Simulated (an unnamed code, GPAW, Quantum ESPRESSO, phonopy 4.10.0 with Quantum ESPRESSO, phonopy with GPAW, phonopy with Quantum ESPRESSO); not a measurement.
## SrTlH3 (Pm-3m): what a setting does to phonons from forces: force constants by phonopy, Quantum ESPRESSO LDA (own cell)

phonopy 4.10.0 with Quantum ESPRESSO 7.5; DFT LDA, plane waves, GBRV ultrasoft pseudopotentials.

The structure was built from a prototype and need not be the compound's stable phase.

It takes space group Pm-3m (No. 221, cubic). Conventional cell: a = 4.507 Å, b = 4.507 Å, c = 4.507 Å, α = 90.00°, β = 90.00°, γ = 90.00°. Nearest to Tl lie 12 H at 3.19 Å. Nearest to Sr lie 6 H at 2.25 Å. Nearest to H lie 2 Sr at 2.25 Å. Farther neighbours are not listed.

Worked out from the results:

```yaml
highest_optical_zone_centre_mode_no_lo_to_term: 1362 cm⁻¹
lowest_optical_zone_centre_mode: -520.8 cm⁻¹
```

No LO-TO term; unit eigenvectors of the mass-weighted matrix. The modes at Γ (shares of kinetic energy by element, %) (negative means imaginary):

| mode | frequency (cm⁻¹) | symmetry | Tl % | Sr % | H % |
| --- | --- | --- | --- | --- | --- |
| 1 | -520.8 | T1u | 1 | 0 | 99 |
| 2 | -520.8 | T1u | 1 | 0 | 99 |
| 3 | -520.8 | T1u | 1 | 0 | 99 |
| 4 | -453.5 | T2u | 0 | 0 | 100 |
| 5 | -453.5 | T2u | 0 | 0 | 100 |
| 6 | -453.5 | T2u | 0 | 0 | 100 |
| 7 | 0.0 | T1u | 69 | 30 | 1 |
| 8 | 0.0 | T1u | 69 | 30 | 1 |
| 9 | 0.0 | T1u | 69 | 30 | 1 |
| 10 | 61.6 | T1u | 30 | 69 | 1 |
| 11 | 61.6 | T1u | 30 | 69 | 1 |
| 12 | 61.6 | T1u | 30 | 69 | 1 |
| 13 | 1362.1 | T1u | 0 | 1 | 99 |
| 14 | 1362.1 | T1u | 0 | 1 | 99 |
| 15 | 1362.1 | T1u | 0 | 1 | 99 |

Displacements in mode 3 (-520.8 cm⁻¹), the largest set to 1:
```
Tl1  0.00  0.00 -0.01
Sr2  0.00  0.00  0.00
H3   0.00 -0.06  0.02
H4   0.00  0.00  1.00
H5   0.00 -0.06  1.00
```

Displacements in mode 15 (1362.1 cm⁻¹), the largest set to 1:
```
Tl1  0.00  0.00  0.00
Sr2  0.00  0.00 -0.01
H3   0.00  0.00  1.00
H4   0.00  0.01 -0.01
H5   0.00  0.00 -0.01
```

The lowest optical mode at Γ is imaginary, 521i cm⁻¹.

**Question.** Which input gives these results?

The system, level and task follow from the heading and the kind of results. Meshes, cutoffs and thresholds can't be read from the results; these are the ones that the run used.

Input file phonons.py:

```python
import numpy as np
import phonopy

ph = phonopy.load('phonopy_disp.yaml', produce_fc=False, is_nac=False)
f = np.load('forces.npy')
ph.forces = f - f.mean(axis=1, keepdims=True)
ph.produce_force_constants()
ph.symmetrize_force_constants()
ph.run_qpoints([[0, 0, 0]])
print('THz', np.round(ph.qpoints.frequencies[0], 3))
ph.set_irreps([0, 0, 0], degeneracy_tolerance=0.05)
ph.show_irreps()
```

Command:

```
> python phonons.py
```

Run time: 76 s on 2 threads of Arm Neoverse V1, shared host (Quantum ESPRESSO, forces on displaced supercells, LDA, SrTlH3, 5 atoms, k-mesh 6×6×6, supercell 1×1×1).

[Host names and launcher messages were left out of these logs when they were recorded.]

[Logs are printed without paths, hosts, clocks, repeated set-up lines and the standing remarks that a program may print on its own settings, such as how far it seeks lower states.]

[Hosts, paths, dates, database ids (printed as entryN), source tags and the programs' standing remarks are cut or masked in the printed files.]
